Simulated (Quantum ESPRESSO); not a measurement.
# AlN, zinc blende or diamond type, strained in the (001) plane, stepped through biaxial strain in the plane, part 5 of 6

What law, if any, do the results for AlN, zinc blende or diamond type, strained in the (001) plane follow against biaxial strain in the plane?

Quantum ESPRESSO 7.5; plane-wave DFT, PBE, GBRV ultrasoft pseudopotentials.

So far. Step 6 (Relaxing cell and ions, -3 %):  The last row is no step: it is a fresh SCF in the final cell with a new plane-wave basis, -1 meV from the row before.

The structure was built from a prototype and need not be the compound's stable phase.

## (9) Variable-cell relaxation, 3 %

The input, m7.relax.in:

```
&control
  prefix = 'm7.relax'
  outdir = './out'
  pseudo_dir = './pseudo'
  nstep = 40
  forc_conv_thr = 0.001
  calculation = 'vc-relax'
/
&system
  ibrav = 0
  nat = 4
  ntyp = 2
  ecutwfc = 50
  ecutrho = 250
  occupations = 'fixed'
/
&electrons
  conv_thr = 1e-10
  mixing_beta = 0.6
  electron_maxstep = 120
/
&ions
/
&cell
  cell_dofree = 'z'
  press_conv_thr = 0.3
/
ATOMIC_SPECIES
  Al  26.9815  al_pbe_v1.uspp.F.UPF
  N   14.0070  n_pbe_v1.2.uspp.F.UPF
CELL_PARAMETERS angstrom
  3.20882200098000 0.00000000000000 0.00000000000000
  0.00000000000000 3.20882200098000 0.00000000000000
  0.00000000000000 0.00000000000000 4.40578175600000
ATOMIC_POSITIONS crystal
  Al  0.000000000000 0.000000000000 0.000000000000
  N   0.500000000000 0.000000000000 0.250000042900
  Al  0.500000000000 0.500000000000 0.500000000000
  N   0.000000000000 0.500000000000 0.749999957100
K_POINTS automatic
  8 8 6 0 0 0
```

On the command line:

```
$ OMP_NUM_THREADS=1 mpirun -n 4 pw.x -nk 4 -in m7.relax.in > m7.relax.out
```

Log:

```text
[banner, memory and clock lines left out]
Program PWSCF v.7.5 starts
[...]
Message from routine setup:
[...]
number of electrons       =        16.00
     number of Kohn-Sham states=            8
     kinetic-energy cutoff     =      50.0000  Ry
     charge density cutoff     =     250.0000  Ry
[...]
number of k points=    60
[...]
Dense  grid:    20325 G-vectors     FFT dimensions: (  32,  32,  45)
[...]
Starting wfcs are   16 randomized atomic wfcs
[...]
estimated scf accuracy    <       1.19598715 Ry
[...]
estimated scf accuracy    <       0.42305090 Ry
[...]
estimated scf accuracy    <       0.01669655 Ry
[...]
estimated scf accuracy    <       0.01797450 Ry
[...]
estimated scf accuracy    <       0.00209373 Ry
[...]
estimated scf accuracy    <       0.00028385 Ry
[...]
estimated scf accuracy    <       0.00005583 Ry
[...]
estimated scf accuracy    <       0.00005120 Ry
[...]
estimated scf accuracy    <       0.00001023 Ry
[...]
estimated scf accuracy    <       0.00000553 Ry
[...]
estimated scf accuracy    <       0.00000124 Ry
[...]
estimated scf accuracy    <       0.00000050 Ry
[...]
estimated scf accuracy    <          5.6E-10 Ry
[...]
estimated scf accuracy    <          1.5E-09 Ry
[...]
estimated scf accuracy    <          7.1E-10 Ry
[...]
estimated scf accuracy    <          2.4E-10 Ry
[...]
highest occupied level (ev):     6.1866
!    total energy              =     -54.08871160 Ry
     estimated scf accuracy    <          2.1E-11 Ry
[...]
one-electron contribution =      -3.75388432 Ry
     hartree contribution      =      11.64081850 Ry
     xc contribution           =     -19.58820467 Ry
     ewald contribution        =     -42.38744112 Ry
     convergence has been achieved in  17 iterations
[...]
Total force =     0.000002     Total SCF correction =     0.000000
[...]
estimated scf accuracy    <       0.00005839 Ry
[...]
estimated scf accuracy    <       0.00001167 Ry
[...]
estimated scf accuracy    <       0.00000123 Ry
[...]
estimated scf accuracy    <       0.00000015 Ry
[...]
estimated scf accuracy    <       0.00000003 Ry
[...]
estimated scf accuracy    <          3.3E-09 Ry
[...]
estimated scf accuracy    <          6.7E-10 Ry
[...]
estimated scf accuracy    <          5.6E-10 Ry
[...]
highest occupied level (ev):     6.3510
!    total energy              =     -54.09041498 Ry
     estimated scf accuracy    <          2.5E-11 Ry
[...]
one-electron contribution =      -3.47569991 Ry
     hartree contribution      =      11.58582070 Ry
     xc contribution           =     -19.62078969 Ry
     ewald contribution        =     -42.57974609 Ry
     convergence has been achieved in   9 iterations
[...]
Total force =     0.000001     Total SCF correction =     0.000000
[...]
estimated scf accuracy    <       0.00006996 Ry
[...]
estimated scf accuracy    <       0.00001361 Ry
[...]
estimated scf accuracy    <       0.00000144 Ry
[...]
estimated scf accuracy    <       0.00000017 Ry
[...]
estimated scf accuracy    <       0.00000004 Ry
[...]
estimated scf accuracy    <          2.7E-09 Ry
[...]
estimated scf accuracy    <          8.5E-10 Ry
[...]
estimated scf accuracy    <          6.7E-10 Ry
[...]
estimated scf accuracy    <          1.2E-10 Ry
[...]
estimated scf accuracy    <          1.1E-10 Ry
[...]
estimated scf accuracy    <          1.7E-12 Ry
[...]
estimated scf accuracy    <          1.6E-12 Ry
[...]
highest occupied level (ev):     6.5360
!    total energy              =     -54.09136038 Ry
     estimated scf accuracy    <          5.0E-13 Ry
[...]
one-electron contribution =      -3.15970824 Ry
     hartree contribution      =      11.52301394 Ry
     xc contribution           =     -19.65699889 Ry
     ewald contribution        =     -42.79766719 Ry
     convergence has been achieved in  13 iterations
[...]
Total force =     0.000000     Total SCF correction =     0.000000
[...]
estimated scf accuracy    <       0.00001507 Ry
[...]
estimated scf accuracy    <       0.00000283 Ry
[...]
estimated scf accuracy    <       0.00000030 Ry
[...]
estimated scf accuracy    <       0.00000003 Ry
[...]
estimated scf accuracy    <          8.5E-09 Ry
[...]
estimated scf accuracy    <          3.6E-10 Ry
[...]
estimated scf accuracy    <          1.2E-10 Ry
[...]
estimated scf accuracy    <          7.6E-11 Ry
[...]
estimated scf accuracy    <          1.6E-11 Ry
[...]
estimated scf accuracy    <          1.2E-11 Ry
[...]
highest occupied level (ev):     6.6241
!    total energy              =     -54.09146646 Ry
     estimated scf accuracy    <          6.2E-14 Ry
[...]
one-electron contribution =      -3.00830053 Ry
     hartree contribution      =      11.49282509 Ry
     xc contribution           =     -19.67406854 Ry
     ewald contribution        =     -42.90192247 Ry
     convergence has been achieved in  11 iterations
[...]
Total force =     0.000000     Total SCF correction =     0.000000
[...]
estimated scf accuracy    <          5.9E-10 Ry
[...]
estimated scf accuracy    <          1.1E-10 Ry
[...]
estimated scf accuracy    <          1.2E-11 Ry
[...]
estimated scf accuracy    <          1.2E-12 Ry
[...]
highest occupied level (ev):     6.6235
!    total energy              =     -54.09146646 Ry
     estimated scf accuracy    <          1.5E-13 Ry
[...]
one-electron contribution =      -3.00926546 Ry
     hartree contribution      =      11.49301873 Ry
     xc contribution           =     -19.67396071 Ry
     ewald contribution        =     -42.90125902 Ry
     convergence has been achieved in   5 iterations
[...]
Total force =     0.000000     Total SCF correction =     0.000000
[...]
number of electrons       =        16.00
     number of Kohn-Sham states=            8
     kinetic-energy cutoff     =      50.0000  Ry
     charge density cutoff     =     250.0000  Ry
[...]
number of k points=    60
[...]
Dense  grid:    19765 G-vectors     FFT dimensions: (  32,  32,  45)
[...]
Starting wfcs are   16 randomized atomic wfcs
[...]
estimated scf accuracy    <       1.18086953 Ry
[...]
estimated scf accuracy    <       0.36681380 Ry
[...]
estimated scf accuracy    <       0.01474778 Ry
[...]
estimated scf accuracy    <       0.01464786 Ry
[...]
estimated scf accuracy    <       0.00152173 Ry
[...]
estimated scf accuracy    <       0.00039030 Ry
[...]
estimated scf accuracy    <       0.00000682 Ry
[...]
estimated scf accuracy    <       0.00002917 Ry
[...]
estimated scf accuracy    <       0.00000001 Ry
[...]
estimated scf accuracy    <       0.00000047 Ry
[...]
estimated scf accuracy    <       0.00000030 Ry
[...]
estimated scf accuracy    <       0.00000003 Ry
[...]
estimated scf accuracy    <       0.00000001 Ry
[...]
estimated scf accuracy    <       0.00000004 Ry
[...]
estimated scf accuracy    <          4.3E-10 Ry
[...]
estimated scf accuracy    <          6.0E-12 Ry
[...]
estimated scf accuracy    <          4.9E-12 Ry
[...]
estimated scf accuracy    <          3.6E-12 Ry
[...]
highest occupied level (ev):     6.6235
!    total energy              =     -54.09138752 Ry
     estimated scf accuracy    <          5.1E-13 Ry
[...]
one-electron contribution =      -3.00908875 Ry
     hartree contribution      =      11.49289828 Ry
     xc contribution           =     -19.67393804 Ry
     ewald contribution        =     -42.90125902 Ry
     convergence has been achieved in  19 iterations
[...]
Total force =     0.000001     Total SCF correction =     0.000000
[...]
```

Wall time 48 s (4 MPI ranks of Intel Xeon at 2.70GHz, shared host); peak memory 0.28 GiB.

Step by step:

| step | energy less that of the first step (eV) | largest force (eV/Å) | volume (Å³) |
| --- | --- | --- | --- |
| 1 | 0.0000 | 0.0000 | 45.36 |
| 2 | -0.0232 | 0.0000 | 44.77 |
| 3 | -0.0360 | 0.0000 | 44.12 |
| 4 | -0.0375 | 0.0000 | 43.81 |
| 5 | -0.0375 | 0.0000 | 43.81 |
| 6 | -0.0364 | 0.0000 | 43.81 |

| conventional cell, symmetrised | before | after | change |
| --- | --- | --- | --- |
| a (Å) | 3.209 | 3.209 | +0.0 % |
| b (Å) | 3.209 | 3.209 | +0.0 % |
| c (Å) | 4.406 | 4.255 | -3.4 % |
| volume (Å³/atom) | 11.34 | 10.95 | -3.4 % |

Final coordinates:

```xyz
4
Lattice="3.2088 0.0000 0.0000 0.0000 3.2088 0.0000 0.0000 0.0000 4.2550" Properties=species:S:1:pos:R:3 pbc="T T T"
Al    0.0000    0.0000    0.0000
N     1.6044    0.0000    1.0638
Al    1.6044    1.6044    2.1275
N     0.0000    1.6044    3.1913
```

 The last row is no step: it is a fresh SCF in the final cell with a new plane-wave basis, +1 meV from the row before.

Numbers from this step:

```
free energy                    : -735.9508 eV
valence top, on the run's zero : 6.623 eV
```

## (10) Ground state, 3 %

The input, m7.scf.in:

```
&control
  prefix = 'm7.scf'
  outdir = './out'
  pseudo_dir = './pseudo'
  calculation = 'scf'
  tprnfor = .true.
/
&system
  ibrav = 0
  nat = 4
  ntyp = 2
  ecutwfc = 40
  ecutrho = 200
  occupations = 'fixed'
  nbnd = 12
/
&electrons
  conv_thr = 1e-09
  mixing_beta = 0.6
  electron_maxstep = 120
/
ATOMIC_SPECIES
  Al  26.9815  al_pbe_v1.uspp.F.UPF
  N   14.0070  n_pbe_v1.2.uspp.F.UPF
CELL_PARAMETERS angstrom
  3.20882200100000 0.00000000000000 0.00000000000000
  0.00000000000000 3.20882200100000 0.00000000000000
  0.00000000000000 0.00000000000000 4.25503844400000
ATOMIC_POSITIONS crystal
  Al  0.000000000000 0.000000000000 0.000000000000
  N   0.500000000000 0.000000000000 0.250000265300
  Al  0.500000000000 0.500000000000 0.500000000000
  N   0.000000000000 0.500000000000 0.749999734700
K_POINTS automatic
  8 8 6 0 0 0
```

On the command line:

```
$ OMP_NUM_THREADS=1 mpirun -n 4 pw.x -nk 4 -in m7.scf.in > m7.scf.out
```

Log:

```text
[banner, memory and clock lines left out]
Program PWSCF v.7.5 starts
[...]
Message from routine setup:
[...]
number of electrons       =        16.00
     number of Kohn-Sham states=           12
     kinetic-energy cutoff     =      40.0000  Ry
     charge density cutoff     =     200.0000  Ry
[...]
number of k points=    60
[...]
Dense  grid:    14221 G-vectors     FFT dimensions: (  27,  27,  40)
[...]
Starting wfcs are   16 randomized atomic wfcs
[...]
estimated scf accuracy    <       1.19200606 Ry
[...]
estimated scf accuracy    <       0.46759642 Ry
[...]
estimated scf accuracy    <       0.00808515 Ry
[...]
estimated scf accuracy    <       0.00551422 Ry
[...]
estimated scf accuracy    <       0.00042277 Ry
[...]
estimated scf accuracy    <       0.00008709 Ry
[...]
estimated scf accuracy    <       0.00001968 Ry
[...]
estimated scf accuracy    <       0.00000437 Ry
[...]
estimated scf accuracy    <       0.00000028 Ry
[...]
estimated scf accuracy    <       0.00000012 Ry
[...]
estimated scf accuracy    <          1.1E-09 Ry
[...]
estimated scf accuracy    <          3.3E-09 Ry
[...]
highest occupied, lowest unoccupied level (ev):     6.6239    9.5986
!    total energy              =     -54.09107210 Ry
     estimated scf accuracy    <          9.2E-10 Ry
[...]
one-electron contribution =      -3.00832097 Ry
     hartree contribution      =      11.49232621 Ry
     xc contribution           =     -19.67381832 Ry
     ewald contribution        =     -42.90125902 Ry
     convergence has been achieved in  13 iterations
[...]
Total force =     0.000013     Total SCF correction =     0.000000
[...]
```

Elapsed: 7.1 s, on 4 MPI ranks; peak memory 0.25 GiB; 26 s of CPU time.

This step gave:

| Item | Value |
| --- | --- |
| free energy | -735.9465 eV |
| valence top, on the run's zero | 6.624 eV |
| conduction bottom, on the run's zero | 9.599 eV |
| gap by band count | 2.975 eV |

## (11) Complex bands with pwcond.x, 3 %

The input, m7.cbs.in:

```
&inputcond
  outdir = './out'
  prefixl = 'm7.scf'
  band_file = 'm7.cbs'
  ikind = 0
  ewind = 4.0
  epsproj = 1e-05
  nz1 = 7
  energy0 = 6.0
  denergy = -0.15
/
3
  0.00000000 0.00000000 1.00000000
  0.50000000 0.00000000 1.00000000
  0.50000000 0.50000000 1.00000000
48
```

On the command line:

```
$ OMP_NUM_THREADS=1 mpirun -n 4 pwcond.x -in m7.cbs.in > m7.cbs.out
```

Log:

```text
[banner, memory and clock lines left out]
Program PWCOND v.7.5 starts
[citation notice left out]

[...]
./out/m7.scf.save/

     IMPORTANT: XC functional enforced from input :
     Exchange-correlation= PBE
                           (   1   4   3   4   0   0   0)
     Any further DFT definition will be discarded
     Please, verify this is what you really want

     Reading collected, re-writing distributed wavefunctions

===== INPUT FILE containing the left lead =====

     GEOMETRY:

     lattice parameter (alat)  =       6.0638  a.u.
[...]
Right moving states:
   k1(2pi/a)   k2(2pi/a)   E-Ef (eV)
 Left moving states:
   k1(2pi/a)   k2(2pi/a)   E-Ef (eV)
[... further energies and points left out ...]
---  E-Ef =   -0.9000000  k =    0.5000000   0.5000000
---  ie =         47  ik =          3
 Nchannels of the left tip =            0
 Right moving states:
   k1(2pi/a)   k2(2pi/a)   E-Ef (eV)
 Left moving states:
   k1(2pi/a)   k2(2pi/a)   E-Ef (eV)

---  E-Ef =   -1.0500000  k =    0.5000000   0.5000000
---  ie =         48  ik =          3
 Nchannels of the left tip =            0
 Right moving states:
   k1(2pi/a)   k2(2pi/a)   E-Ef (eV)
 Left moving states:
   k1(2pi/a)   k2(2pi/a)   E-Ef (eV)

[...]
```

Wall time 90 s (4 MPI ranks); peak memory 0.24 GiB; 5.9 min of CPU time.

K across = (0, 0) in the cell's reciprocal vectors; values within 0.0025 1/Å of each other count once, columns are sorted by size at each energy, a dash where no further value was kept. The Im kz of the slowest decaying states by energy, zero at the highest filled level of the SCF mesh:

| energy (eV) | decay 1 (Å⁻¹) | decay 2 (Å⁻¹) | decay 3 (Å⁻¹) |
| --- | --- | --- | --- |
| -1.05 | 0.63 | 1.50 | 2.09 |
| -0.75 | 0.61 | 1.47 | 2.07 |
| -0.45 | 0.589 | 1.45 | 2.05 |
| 0.00 | 0.019 | 0.279 | 0.556 |
| 0.30 | 0.144 | 0.407 | 0.531 |
| 0.60 | 0.192 | 0.492 | 0.504 |
| 0.90 | 0.221 | 0.475 | 0.557 |
| 1.35 | 0.244 | 0.426 | 0.631 |
| 1.65 | 0.249 | 0.388 | 0.67 |
| 1.95 | 0.247 | 0.344 | 0.703 |
| 2.25 | 0.239 | 0.292 | 0.73 |
| 2.70 | 0.182 | 0.211 | 0.765 |
| 3.00 | 0.179 | 0.784 | 1.10 |
| 3.30 | 0.128 | 0.801 | 1.07 |
| 3.60 | 0.815 | 1.03 | 1.70 |
| 4.05 | 0.833 | 0.969 | 1.65 |
| 4.35 | 0.842 | 0.926 | 1.62 |
| 4.65 | 0.85 | 0.882 | 1.59 |
| 4.95 | 0.834 | 0.857 | 1.56 |
| 5.40 | 0.757 | 0.865 | 1.51 |
| 5.70 | 0.7 | 0.869 | 1.48 |
| 6.00 | 0.113 | 0.637 | 0.872 |

(Part 5 of 6 ends here.)

[Logs are printed without paths, hosts, clocks, repeated set-up lines and the standing remarks that a program may print on its own settings, such as how far it seeks lower states.]

[Hosts, paths, dates, database ids (printed as entryN), source tags and the programs' standing remarks are cut or masked in the printed files.]

[Maps of the electrostatic potential energy from the unnamed code leave out the sawtooth potential of an applied field or a dipole correction, so their vacuum need not be flat; planar profiles and work functions include it.]
